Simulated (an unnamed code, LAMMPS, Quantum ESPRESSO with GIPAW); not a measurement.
# From local structure to NMR parameters in Al2B8Ca2Li4O19

The model is an aluminoborate glass of 35 atoms, Al2B8Ca2Li4O19, relaxed by DFT.

```
Al B Ca Li O
1.0
     7.20448    0.00000    0.00000
     0.00000    7.20448    0.00000
     0.00000    0.00000    7.20448
Al B Ca Li O
2 8 2 4 19
Direct
  0.94626 0.42409 0.42250
  0.66483 0.96493 0.91132
  0.35527 0.69711 0.78096
  0.02945 0.73499 0.95095
  0.03789 0.80343 0.31730
  0.60667 0.93449 0.31583
  0.31874 0.40574 0.54289
  0.48188 0.58565 0.26521
  0.62053 0.19923 0.58284
  0.04299 0.36550 0.04558
  0.18716 0.07480 0.69404
  0.70794 0.52528 0.81261
  0.39427 0.35787 0.95211
  0.67075 0.28134 0.22932
  0.12170 0.08650 0.19749
  0.86418 0.85986 0.57101
  0.94769 0.30855 0.20454
  0.61907 0.02561 0.14647
  0.39211 0.51888 0.71664
  0.34224 0.50243 0.36760
  0.65848 0.17675 0.78749
  0.17005 0.24421 0.97654
  0.08298 0.95126 0.42667
  0.72950 0.35943 0.51665
  0.67075 0.02095 0.47755
  0.53859 0.75874 0.33266
  0.98915 0.53243 0.96345
  0.12513 0.36118 0.57043
  0.93150 0.66448 0.39515
  0.55330 0.49956 0.11111
  0.42223 0.22767 0.55341
  0.08060 0.81925 0.12871
  0.50673 0.80788 0.80801
  0.18343 0.76753 0.81783
  0.86700 0.82872 0.86234
```

Atoms are numbered through the whole cell, in this order.

```
atom  surroundings         further  mean bond (Å)  bridge angle (°)
  B3          B[3]  next 1 Al, 2 B          1.374               144
  B4          B[4]  next 1 Al, 3 B          1.484               141
  B5          B[3]  next 1 Al, 1 B          1.381               138
  B6          B[3]  next 1 Al, 2 B          1.384               142
  B7          B[4]  next 1 Al, 3 B          1.492               131
  B8          B[3]        next 2 B          1.385               147
  B9          B[4]  next 2 Al, 2 B          1.494               133
 B10          B[3]  next 1 Al, 1 B          1.384               135
```

Estimate the calculated NMR parameters of the sites listed (PBE; shieldings by GIPAW, field gradients by a separate PAW run).

Reference lines, from the same functional and files: 11B: δ = (94.1 − σ) / 0.982, zero at BF3·OEt2, fitted to 4 measured sites in BN, Ca(BH4)2, CaB2Si2O8 and Na2Al2B2O7, with a scatter of 0.18 ppm (standard error over the points kept). Those crystals were relaxed in atoms and cell by the unnamed code on the PAW set used for this model (soft_2). The σ that goes into the line is σ_iso plus the shape term of a spherical sample, 7.7 ppm here. No line is used for 43Ca: fewer than four measured compounds were at hand. NaBH4 (an ordered model of a disordered phase, 8 ppm off the line) was left out of the boron fit.

σ_iso is given with the printed shape term taken off. C_Q is for 11B.

```
atom  σ_iso (ppm)  span (ppm)  δ_iso (ppm)  C_Q (MHz)   η_Q
  B3         71.9         4.3         14.7       2.63  0.02
  B4         87.9         5.9         -1.6       0.43  0.44
  B5         71.2        23.7         15.5       2.36  0.35
  B6         73.6         7.3         13.0       2.42  0.10
  B7         87.5        10.1         -1.1       0.87  0.58
  B8         73.7        35.4         12.9       2.49  0.37
  B9         85.2         6.0          1.2       0.56  0.54
 B10         67.6        32.9         19.1       2.65  0.33
```

Higher coordination shields B: the mean shift drops by 16 ppm for each further neighbour. Planar BO3 has the far larger coupling (P_Q 2.5 against 0.6 MHz), which broadens its line and pulls it towards the narrow BO4 line, the more so the weaker the magnet. Over the 5 sites of class B[3], δ_iso falls with the mean bridging angle, by 0.48 ppm for each degree (correlation -0.86; few points, so a rough guide). A cell this small, quenched at 20 K/ps, samples local units but gives no reliable shares of them. Strain and the lack of motion tend to raise the couplings of tetrahedral and modifier sites above measured ones. The cell's shape was held, which leaves principal stresses that differ by up to 7.8 GPa. The response used a single k-point, (¼, ¼, ¼). In tests on three oxide cells of about 25 atoms that left errors of 1 to 3.5 ppm on Si and Al, under 1 ppm on B, Li and H and 5 to 12 ppm on O (r.m.s., against a shifted 2×2×2 mesh); other nuclei were not tested. Spans missed by up to 10 ppm on Si and Al and by tens of ppm on O, so none are given for anions. The reference line of 11B has a scatter of 0.18 ppm.

Wall times in the study that this comes from, which may hold more runs than are used here (Li4Ca2Al2B8O19, 35 atoms), on shared hosts:

| program | run | level | k-mesh | cutoff | hardware | wall time |
| --- | --- | --- | --- | --- | --- | --- |
| unnamed code | cell relaxation | PBE | 1×1×1 | 420 eV | 4 threads of Arm Neoverse V1 | 29 s |
| unnamed code | SCF and fields at the nuclei | PBE | 2×2×2 | 420 eV | 2 threads of Intel Xeon at 2.30GHz | 13 s |

Each time is that of one step. Some steps read the files of earlier runs, which need not all be listed here.

[Logs are printed without paths, hosts, clocks, repeated set-up lines and the standing remarks that a program may print on its own settings, such as how far it seeks lower states.]

[Hosts, paths, dates, database ids (printed as entryN), source tags and the programs' standing remarks are cut or masked in the printed files.]

[Where a shifted k mesh is named, it is that of the shielding runs; field gradients and relaxations by the unnamed code can have run on the unshifted mesh.]

[This study's Quantum ESPRESSO runs used a patched development version (8.0dev).]
